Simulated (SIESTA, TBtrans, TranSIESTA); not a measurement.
# Green-function transport: 3 Ge atoms in a Mo chain (relaxed at zero bias, lead layers held)

How does 3 Ge atoms in a Mo chain (relaxed at zero bias, lead layers held) carry current as the voltage rises? The current runs along the third cell vector; the first and last atoms are layers of the leads.

Main program and level: SIESTA 5.4.2, TranSIESTA 5.4.2 and TBtrans 5.4.2; PBE, numerical atomic orbitals (SZP), PseudoDojo norm-conserving files converted to PSML; Green functions with half-infinite leads, in the first sound run; inputs show where later runs differ.

Report form: the programs' logs are mostly left out.

### 1. The structure

The cell holds 15 atoms: 12 Mo and 3 Ge. Cell: a = 9.000 Å, b = 9.000 Å, c = 34.023 Å, α = 90.0°, β = 90.0°, γ = 90.0°. Regions: left electrode layer, 4 atoms (4 Mo); scattering region, 7 atoms (4 Mo and 3 Ge); right electrode layer, 4 atoms (4 Mo). Vacuum lies along a and b. The structure's axis is c.

### 2. Relaxation with the leads held

The cell was put together by a script, and a conductance hangs on how the channel binds, so the channel relaxes first, in a cell of fixed length. The input lists the atoms that are held; the electrode layers are among them, since they must match the electrode run.

RELAX.fdf reads:

```
SystemLabel RELAX
NumberOfAtoms 15
NumberOfSpecies 2
%block ChemicalSpeciesLabel
  1 42 Mo
  2 32 Ge
%endblock ChemicalSpeciesLabel
LatticeConstant 1.0 Ang
%block LatticeVectors
  9.000000 0.000000 0.000000
  0.000000 9.000000 0.000000
  0.000000 0.000000 34.023000
%endblock LatticeVectors
AtomicCoordinatesFormat Ang
%block AtomicCoordinatesAndAtomicSpecies
  4.500000 4.500000 1.125000 1
  4.500000 4.500000 3.375000 1
  4.500000 4.500000 5.625000 1
  4.500000 4.500000 7.875000 1
  4.500000 4.500000 10.125000 1
  4.500000 4.500000 12.375000 1
  4.500000 4.500000 14.661500 2
  4.500000 4.500000 17.011500 2
  4.500000 4.500000 19.361500 2
  4.500000 4.500000 21.648000 1
  4.500000 4.500000 23.898000 1
  4.500000 4.500000 26.148000 1
  4.500000 4.500000 28.398000 1
  4.500000 4.500000 30.648000 1
  4.500000 4.500000 32.898000 1
%endblock AtomicCoordinatesAndAtomicSpecies
XC.Functional GGA
XC.Authors PBE
PAO.BasisSize DZP
PAO.EnergyShift 0.01 Ry
PAO.SplitNorm 0.15
Mesh.Cutoff 300 Ry
ElectronicTemperature 800 K
Spin non-polarized
MaxSCFIterations 100
SCF.MustConverge false
SCF.DM.Tolerance 0.0002
SCF.H.Tolerance 0.002 eV
SCF.Mixer.Method Pulay
SCF.Mixer.Weight 0.1
SCF.Mixer.History 10
WriteMullikenPop 1
%block kgrid.MonkhorstPack
  1 0 0 0.0
  0 1 0 0.0
  0 0 3 0.0
%endblock kgrid.MonkhorstPack
MD.TypeOfRun Broyden
MD.Steps 40
MD.MaxForceTol 0.05 eV/Ang
MD.MaxDispl 0.15 Ang
Geometry.Must.Converge false
WriteForces true
WriteMDXmol true
%block Geometry.Constraints
  atom [1 -- 4]
  atom [12 -- 15]
%endblock Geometry.Constraints
```

Launch:

```console
$ OMP_NUM_THREADS=1 mpirun -n 4 siesta RELAX.fdf > relax.out
```

Elapsed: 3.4 min, on 4 MPI ranks of Arm Neoverse V1, shared host; peak memory 1.3 GiB.

Step by step:

| step | energy less that of the first step (eV) |
| --- | --- |
| 1 | 0.0000 |
| 2 | -1.2289 |
| 3 | -1.2157 |
| 4 | -1.5029 |
| 5 | -1.5362 |
| 6 | -1.5887 |
| 7 | -1.6107 |
| 8 | -1.6262 |

The atoms that moved most (Å):

| atom | dx | dy | dz | length |
| --- | --- | --- | --- | --- |
| Mo5 | 0.000 | 0.000 | 0.220 | 0.220 |
| Mo11 | 0.000 | 0.000 | -0.220 | 0.220 |
| Ge7 | 0.000 | 0.000 | 0.132 | 0.132 |
| Ge9 | 0.000 | 0.000 | -0.132 | 0.132 |
| Mo6 | 0.000 | 0.000 | -0.041 | 0.041 |
| Mo10 | 0.000 | 0.000 | 0.041 | 0.041 |

Final coordinates:

```xyz
15
Lattice="9.0000 0.0000 0.0000 0.0000 9.0000 0.0000 0.0000 0.0000 34.0230" Properties=species:S:1:pos:R:3
Mo    4.5000    4.5000    1.1250
Mo    4.5000    4.5000    3.3750
Mo    4.5000    4.5000    5.6250
Mo    4.5000    4.5000    7.8750
Mo    4.5000    4.5000   10.3453
Mo    4.5000    4.5000   12.3337
Ge    4.5000    4.5000   14.7935
Ge    4.5000    4.5000   17.0115
Ge    4.5000    4.5000   19.2295
Mo    4.5000    4.5000   21.6893
Mo    4.5000    4.5000   23.6777
Mo    4.5000    4.5000   26.1480
Mo    4.5000    4.5000   28.3980
Mo    4.5000    4.5000   30.6480
Mo    4.5000    4.5000   32.8980
```

Numbers from this step:

* free energy: -30160.2289 eV
* Fermi energy: -3.820 eV
* orbitals: 282
* largest force component on a free atom: 0.008118 eV/Å
* geometry steps: 9

The path lists 8 of the run's 9 geometries; the energy of the last one is missing from the table. From the first geometry to the last the energy changes by -1.63 eV.

### 3. The electrode

This step: PBE, numerical atomic orbitals (SZP), PseudoDojo norm-conserving files converted to PSML; periodic bulk run (SIESTA 5.4.2).

System of this step: principal layer of the lead. The cell holds 4 atoms: 4 Mo. Its edges and angles: a = 9.000 Å, b = 9.000 Å, c = 9.000 Å, α = 90.0°, β = 90.0°, γ = 90.0°. Vacuum lies along a and b. The structure's axis is c.

First the electrode alone: a periodic run of one principal layer, saved for the self-energies. Its Fermi level is the reference for all that follows.

ELEC.fdf reads:

```
SystemLabel ELEC
NumberOfAtoms 4
NumberOfSpecies 2
%block ChemicalSpeciesLabel
  1 42 Mo
  2 32 Ge
%endblock ChemicalSpeciesLabel
LatticeConstant 1.0 Ang
%block LatticeVectors
  9.000000 0.000000 0.000000
  0.000000 9.000000 0.000000
  0.000000 0.000000 9.000000
%endblock LatticeVectors
AtomicCoordinatesFormat Ang
%block AtomicCoordinatesAndAtomicSpecies
  4.500000 4.500000 1.125000 1
  4.500000 4.500000 3.375000 1
  4.500000 4.500000 5.625000 1
  4.500000 4.500000 7.875000 1
%endblock AtomicCoordinatesAndAtomicSpecies
XC.Functional GGA
XC.Authors PBE
PAO.BasisSize SZP
PAO.EnergyShift 0.01 Ry
PAO.SplitNorm 0.15
Mesh.Cutoff 300 Ry
ElectronicTemperature 300 K
Spin non-polarized
MaxSCFIterations 200
SCF.MustConverge true
SCF.DM.Tolerance 0.0001
SCF.H.Tolerance 0.001 eV
SCF.Mixer.Method Pulay
SCF.Mixer.Weight 0.1
SCF.Mixer.History 10
WriteMullikenPop 1
%block kgrid.MonkhorstPack
  1 0 0 0.0
  0 1 0 0.0
  0 0 34 0.0
%endblock kgrid.MonkhorstPack
Diag.ParallelOverK true
TS.HS.Save true
TS.DE.Save true
```

Launch:

```console
$ OMP_NUM_THREADS=1 mpirun -n 4 siesta ELEC.fdf > main.lead.out
```

Wall time 4.6 s (4 MPI ranks); peak memory 0.82 GiB.

Numbers from this step:

```yaml
free_energy: -7624.1970 eV
fermi_energy: -3.848 eV
orbitals: 52
largest_coupling_past_the_next_principal_layer: 0 eV
```

SIESTA lists orbital radii in bohr. The longest on the lead's atoms, 7.78 bohr, is 4.12 Å, so two such orbitals overlap up to 8.23 Å; the nearest atoms of layers two apart are 11.25 Å apart. The projectors of the pseudopotentials let the Hamiltonian reach a little farther than the overlap.

The open system couples each principal layer to its neighbours alone. The stored Hamiltonian has no element past the next layer.

### 4. The junction at zero bias

This step: PBE, numerical atomic orbitals (SZP), PseudoDojo norm-conserving files converted to PSML; open system by non-equilibrium Green functions (TranSIESTA 5.4.2).

System of this step: 3 Ge atoms in a Mo chain as built, then relaxed. The cell holds 15 atoms: 12 Mo and 3 Ge. Cell: a = 9.000 Å, b = 9.000 Å, c = 34.023 Å, α = 90.0°, β = 90.0°, γ = 90.0°. Regions: left electrode layer, 4 atoms (4 Mo); scattering region, 7 atoms (4 Mo and 3 Ge); right electrode layer, 4 atoms (4 Mo). Vacuum lies along a and b. The structure's axis is c.

Now the junction itself. A periodic cycle gives a start, then the density is found from Green functions with open boundaries, summed on a complex contour that starts below the deepest valence shell.

DEV.fdf reads:

```
SystemLabel DEV
NumberOfAtoms 15
NumberOfSpecies 2
%block ChemicalSpeciesLabel
  1 42 Mo
  2 32 Ge
%endblock ChemicalSpeciesLabel
LatticeConstant 1.0 Ang
%block LatticeVectors
  9.000000 0.000000 0.000000
  0.000000 9.000000 0.000000
  0.000000 0.000000 34.023000
%endblock LatticeVectors
AtomicCoordinatesFormat Ang
%block AtomicCoordinatesAndAtomicSpecies
  4.500000 4.500000 1.125000 1
  4.500000 4.500000 3.375000 1
  4.500000 4.500000 5.625000 1
  4.500000 4.500000 7.875000 1
  4.500000 4.500000 10.345305 1
  4.500000 4.500000 12.333654 1
  4.500000 4.500000 14.793521 2
  4.500000 4.500000 17.011525 2
  4.500000 4.500000 19.229517 2
  4.500000 4.500000 21.689342 1
  4.500000 4.500000 23.677713 1
  4.500000 4.500000 26.148000 1
  4.500000 4.500000 28.398000 1
  4.500000 4.500000 30.648000 1
  4.500000 4.500000 32.898000 1
%endblock AtomicCoordinatesAndAtomicSpecies
XC.Functional GGA
XC.Authors PBE
PAO.BasisSize SZP
PAO.EnergyShift 0.01 Ry
PAO.SplitNorm 0.15
Mesh.Cutoff 300 Ry
ElectronicTemperature 300 K
Spin non-polarized
MaxSCFIterations 200
SCF.MustConverge true
SCF.DM.Tolerance 0.002
SCF.H.Tolerance 0.03 eV
TS.SCF.DM.Tolerance 0.0001
TS.SCF.H.Tolerance 2.205e-04 Ry
SCF.Mixer.Method Pulay
SCF.Mixer.Weight 0.1
SCF.Mixer.History 10
WriteMullikenPop 1
%block kgrid.MonkhorstPack
  1 0 0 0.0
  0 1 0 0.0
  0 0 5 0.0
%endblock kgrid.MonkhorstPack
%block TS.Elecs
  Left
  Right
%endblock TS.Elecs
%block TS.Elec.Left
  HS ELEC.TSHS
  DM-init bulk
  chemical-potential Left
  semi-inf-direction -A3
  electrode-position 1
  bulk true
  Eta 0.0001 eV
  Out-of-core true
  tbt.Out-of-core false
%endblock TS.Elec.Left
%block TS.Elec.Right
  HS ELEC.TSHS
  DM-init bulk
  chemical-potential Right
  semi-inf-direction +A3
  electrode-position end -1
  bulk true
  Eta 0.0001 eV
  Out-of-core true
  tbt.Out-of-core false
%endblock TS.Elec.Right
%block TS.ChemPots
  Left
  Right
%endblock TS.ChemPots
%block TS.ChemPot.Left
  mu V/2
  contour.eq
    begin
      C-Left
      T-Left
    end
%endblock TS.ChemPot.Left
%block TS.Contour.C-Left
  part circle
  from -80.0 eV + V/2 to -10 kT + V/2
  points 40
  method g-legendre
%endblock TS.Contour.C-Left
%block TS.Contour.T-Left
  part tail
  from prev to inf
  points 10
  method g-fermi
%endblock TS.Contour.T-Left
%block TS.ChemPot.Right
  mu -V/2
  contour.eq
    begin
      C-Right
      T-Right
    end
%endblock TS.ChemPot.Right
%block TS.Contour.C-Right
  part circle
  from -80.0 eV - V/2 to -10 kT - V/2
  points 40
  method g-legendre
%endblock TS.Contour.C-Right
%block TS.Contour.T-Right
  part tail
  from prev to inf
  points 10
  method g-fermi
%endblock TS.Contour.T-Right
TS.Elecs.Neglect.Principal true
TS.Contours.Eq.Pole 2.5 eV
%block TS.Contours.nEq
  neq
%endblock TS.Contours.nEq
%block TS.Contour.nEq.neq
  part line
  from -|V|/2 - 5 kT to |V|/2 + 5 kT
  delta 0.02 eV
  method mid-rule
%endblock TS.Contour.nEq.neq
SaveElectrostaticPotential true
DM.UseSaveDM true
SolutionMethod transiesta
TS.Voltage 0 eV
TS.SCF.dQ.Converge false
TS.Contours.nEq.Eta 0.005 eV
```

Launch:

```console
$ OMP_NUM_THREADS=1 mpirun -n 4 siesta DEV.fdf > main.scf0.out
```

Wall time 2.5 min (4 MPI ranks); peak memory 1.2 GiB.

This step gave:

- orbitals: 198
- excess charge of the open region: -0.281 e

The open region is not held to a fixed charge; it ends 0.28 electron under neutrality, which is much: levels can be shifted. The largest force on an atom between the electrode layers and over 3 Å from them is 3.3 eV/Å.

### 5. Transmission at zero bias

This step: PBE, numerical atomic orbitals (SZP), PseudoDojo norm-conserving files converted to PSML; open system by non-equilibrium Green functions (TBtrans 5.4.2).

With the Hamiltonian fixed, the transmission follows on an energy grid along the real axis; no further self-consistency is needed.

TBT.fdf reads:

```
TS.Voltage 0 eV
%block TBT.k
  1 0 0 0.0
  0 1 0 0.0
  0 0 1 0.0
%endblock TBT.k
%block TBT.Contour.line
  from -2.0125 eV to 2.0125 eV
  delta 0.025 eV
  method mid-rule
%endblock TBT.Contour.line
TBT.T.Bulk true
TBT.DOS.Gf true
TBT.T.Eig 3
TBT.Elecs.Eta 0.0001 eV
TBT.DOS.A true
TBT.Current.Orb true
%include DEV.fdf
```

Launch:

```console
$ OMP_NUM_THREADS=1 mpirun -n 4 tbtrans TBT.fdf > main.tbt0.out
```

It took 1.4 s on 4 MPI ranks; peak memory 0.2 GiB.

This step gave:

```
transmission at the Fermi level : 2.005
open channels of the lead       : 5.997
conductance                     : 1.981 G₀
thermopower                     : -8.486 μV/K
```

One spin. Table of transmission by energy, zero at the Fermi level:

| energy (eV) | transmission |
| --- | --- |
| -2.000 | 0.0223 |
| -1.900 | 0.0386 |
| -1.800 | 0.0585 |
| -1.700 | 0.0856 |
| -1.600 | 0.128 |
| -1.500 | 0.191 |
| -1.400 | 0.301 |
| -1.300 | 0.839 |
| -1.200 | 2.07 |
| -1.100 | 1.25 |
| -1.000 | 0.739 |
| -0.900 | 0.560 |
| -0.800 | 0.500 |
| -0.700 | 0.500 |
| -0.600 | 0.543 |
| -0.500 | 0.630 |
| -0.400 | 0.775 |
| -0.300 | 0.994 |
| -0.200 | 1.30 |
| -0.100 | 1.68 |
| 0.000 | 2.00 |
| 0.100 | 2.13 |
| 0.200 | 2.02 |
| 0.300 | 1.81 |
| 0.400 | 1.64 |
| 0.500 | 1.57 |
| 0.600 | 1.62 |
| 0.700 | 1.70 |
| 0.800 | 1.61 |
| 0.900 | 1.38 |
| 1.000 | 1.18 |
| 1.100 | 1.05 |
| 1.200 | 0.998 |
| 1.300 | 1.02 |
| 1.400 | 1.12 |
| 1.500 | 1.26 |
| 1.600 | 1.38 |
| 1.700 | 1.61 |
| 1.800 | 2.89 |
| 1.900 | 1.10 |
| 2.000 | 0.862 |

Mulliken DOS an atom, one spin over height of the atomic layer and energy from the Fermi level.

Values in states/eV, 22 rows by 7 columns, each cell a mean:
```
0.99 0.89 0.25 0.55 0.25 0.89 0.99
1.23 1.53 0.58 1.45 0.58 1.53 1.23
0.68 0.77 0.16 0.30 0.16 0.77 0.68
0.62 0.64 0.12 0.19 0.12 0.64 0.62
0.74 0.64 0.13 0.16 0.13 0.64 0.74
1.04 0.87 0.17 0.18 0.17 0.87 1.04
1.85 1.69 0.26 0.22 0.26 1.69 1.85
2.36 2.63 0.36 0.23 0.36 2.63 2.36
1.25 1.72 0.45 0.20 0.45 1.72 1.25
0.66 1.02 0.63 0.19 0.63 1.02 0.66
0.49 0.76 0.79 0.17 0.79 0.76 0.49
0.44 0.64 0.67 0.14 0.67 0.64 0.44
0.39 0.55 0.42 0.12 0.42 0.55 0.39
0.36 0.48 0.26 0.13 0.26 0.48 0.36
0.35 0.40 0.19 0.17 0.19 0.40 0.35
0.32 0.26 0.19 0.29 0.19 0.26 0.32
0.32 0.23 0.41 0.78 0.41 0.23 0.32
0.40 0.28 1.42 2.44 1.42 0.28 0.40
0.28 0.29 0.55 0.72 0.55 0.29 0.28
0.19 0.23 0.18 0.16 0.18 0.23 0.19
0.13 0.19 0.10 0.06 0.10 0.19 0.13
0.11 0.17 0.07 0.03 0.07 0.17 0.11
```
Columns: height of the atomic layer (Å) from 10.3 to 23.7 (not evenly spaced); rows upwards: energy from the Fermi level (eV) from -2 to 2.

One spin. The open channels of the lead by energy, zero at the Fermi level:

energy (eV), open channels of the lead and a bar from the least value:
```
   -2.000       3.00 
   -1.900       3.00 
   -1.800       3.00 
   -1.700       3.00 
   -1.600       3.00 
   -1.500       4.00 ##########
   -1.400       4.00 ##########
   -1.300       4.00 ##########
   -1.200       4.00 ##########
   -1.100       4.00 ##########
   -1.000       4.00 ##########
   -0.900       4.00 ##########
   -0.800       4.00 ##########
   -0.700       5.99 ##############################
   -0.600       6.00 ##############################
   -0.500       6.00 ##############################
   -0.400       6.00 ##############################
   -0.300       6.00 ##############################
   -0.200       6.00 ##############################
   -0.100       6.00 ##############################
    0.000       6.00 ##############################
    0.100       6.00 ##############################
    0.200       6.00 ##############################
    0.300       6.00 ##############################
    0.400       6.00 ##############################
    0.500       6.00 ##############################
    0.600       6.00 ##############################
    0.700       6.00 ##############################
    0.800       6.00 ##############################
    0.900       6.00 ##############################
    1.000       6.00 ##############################
    1.100       6.00 ##############################
    1.200       6.00 ##############################
    1.300       5.99 ##############################
    1.400       4.00 ##########
    1.500       4.00 ##########
    1.600       4.00 ##########
    1.700       4.00 ##########
    1.800       4.00 ##########
    1.900       4.00 ##########
    2.000       4.00 ##########
```

The density of states, device has structure finer than the step of the table below, so its rows give means over 0.2 eV, whole bins alone (the curve runs from -2 to 2 eV). Peaks (eV: height): -1.25: 15.0, 0.68: 11.7, 1.80: 14.2.

One spin; device region. Table of density of states, device by energy, zero at the Fermi level; means over each step:

| energy (eV) | density of states, device (states/eV) |
| --- | --- |
| -1.8 | 0.834 |
| -1.6 | 1.23 |
| -1.4 | 2.68 |
| -1.2 | 7.50 |
| -1.0 | 2.61 |
| -0.8 | 1.83 |
| -0.6 | 2.09 |
| -0.4 | 2.47 |
| -0.2 | 3.17 |
| 0.0 | 4.00 |
| 0.2 | 4.50 |
| 0.4 | 5.98 |
| 0.6 | 10.3 |
| 0.8 | 8.65 |
| 1.0 | 4.48 |
| 1.2 | 3.14 |
| 1.4 | 2.99 |
| 1.6 | 3.80 |
| 1.8 | 9.23 |

Eigenchannel transmission against energy, zero at the Fermi level:

| energy (eV) | channel 1 | channel 2 | channel 3 |
| --- | --- | --- | --- |
| -2.000 | 0.0203 | 0.00102 | 0.00102 |
| -1.800 | 0.0516 | 0.00343 | 0.00343 |
| -1.600 | 0.0996 | 0.0144 | 0.0144 |
| -1.400 | 0.101 | 0.100 | 0.100 |
| -1.200 | 0.998 | 0.998 | 0.0765 |
| -1.000 | 0.338 | 0.338 | 0.0627 |
| -0.800 | 0.222 | 0.222 | 0.0565 |
| -0.600 | 0.243 | 0.243 | 0.0561 |
| -0.400 | 0.357 | 0.357 | 0.0617 |
| -0.200 | 0.613 | 0.613 | 0.0758 |
| 0.000 | 0.950 | 0.950 | 0.106 |
| 0.200 | 0.924 | 0.924 | 0.172 |
| 0.400 | 0.648 | 0.648 | 0.340 |
| 0.600 | 0.745 | 0.440 | 0.440 |
| 0.800 | 0.982 | 0.312 | 0.312 |
| 1.000 | 0.718 | 0.231 | 0.231 |
| 1.200 | 0.640 | 0.179 | 0.179 |
| 1.400 | 0.813 | 0.155 | 0.155 |
| 1.600 | 0.999 | 0.190 | 0.190 |
| 1.800 | 0.985 | 0.985 | 0.919 |
| 2.000 | 0.840 | 0.0105 | 0.0105 |

The conductance is 1.98 G0. The largest eigenchannels at the Fermi level pass 0.95, 0.95 and 0.11. By hand: With G0 = 2e²/h = 77.48 µS, G = 1.98 × 77.48 µS = 153 µS, a resistance of 6.51 kΩ. Mott's formula S = −(π²k²T/3e) d ln T/dE has the factor 7.33 µV/K × eV at 300 K; T(−0.05 eV) = 1.857 and T(+0.05 eV) = 2.099 give a slope of 1.23 per eV and S ≈ -9.00 µV/K, against -8.49 from the full integral. The shot noise follows from the channels: F = ΣT(1 − T)/ΣT = 0.190 / 2.00 = 0.095.

### 6. Self-consistent junction under bias, case first run, bias 0.25 V

This step: PBE, numerical atomic orbitals (SZP), PseudoDojo norm-conserving files converted to PSML; open system by non-equilibrium Green functions (TranSIESTA 5.4.2).

The lower lead's level is set to +0.125 eV and the upper one's to -0.125 eV. The run starts from the density of the voltage before, since a large jump in bias often fails to converge.

DEV.fdf: that of step 4 with these lines changed.

```diff
@@ -39,3 +39,3 @@
 Spin non-polarized
-MaxSCFIterations 200
+MaxSCFIterations 120
 SCF.MustConverge true
@@ -44,6 +44,6 @@
 TS.SCF.DM.Tolerance 0.0001
-TS.SCF.H.Tolerance 2.205e-04 Ry
+TS.SCF.H.Tolerance 3.675e-04 Ry
 SCF.Mixer.Method Pulay
 SCF.Mixer.Weight 0.1
-SCF.Mixer.History 10
+SCF.Mixer.History 4
 WriteMullikenPop 1
@@ -138,3 +138,3 @@
 SolutionMethod transiesta
-TS.Voltage 0 eV
+TS.Voltage 0.25 eV
 TS.SCF.dQ.Converge false
```

Launch:

```console
$ OMP_NUM_THREADS=1 mpirun -n 4 siesta DEV.fdf > main.scf0.25.out
```

Elapsed: 27 s, on 4 MPI ranks; peak memory 1.2 GiB.

Electrostatic, mean over the points within 1.5 Å of the atoms' projections. The potential energy less that at 0 V, bias 0.25 V by z:

z (Å), potential energy less that at 0 V, bias 0.25 V (eV) and a bar from the least value:
```
        0      0.125 ############################
        1      0.122 ###########################
        2      0.120 ###########################
        3      0.118 ###########################
        4      0.116 ###########################
        5      0.115 ###########################
        6      0.116 ###########################
        7      0.122 ###########################
        8      0.119 ###########################
        9      0.149 ##############################
       10      0.102 #########################
       11      0.066 ######################
       12      0.093 #########################
       13      0.039 ###################
       14      0.004 ################
       15     -0.003 ###############
       16     -0.006 ###############
       17      0.002 ################
       18      0.013 #################
       19      0.016 #################
       20     -0.011 ##############
       21     -0.052 ##########
       22     -0.091 #######
       23     -0.055 ##########
       24     -0.104 #####
       25     -0.158 
       26     -0.125 ###
       27     -0.124 ###
       28     -0.117 ####
       29     -0.115 ####
       30     -0.116 ####
       31     -0.118 ####
       32     -0.120 ####
       33     -0.123 ###
```

The open region is not held to a fixed charge; it ends 0.28 electron under neutrality, which is much: levels can be shifted.

[end of part 1 of 3]

[Logs are printed without paths, hosts, clocks, repeated set-up lines and the standing remarks that a program may print on its own settings, such as how far it seeks lower states.]

[Hosts, paths, dates, database ids (printed as entryN), source tags and the programs' standing remarks are cut or masked in the printed files.]
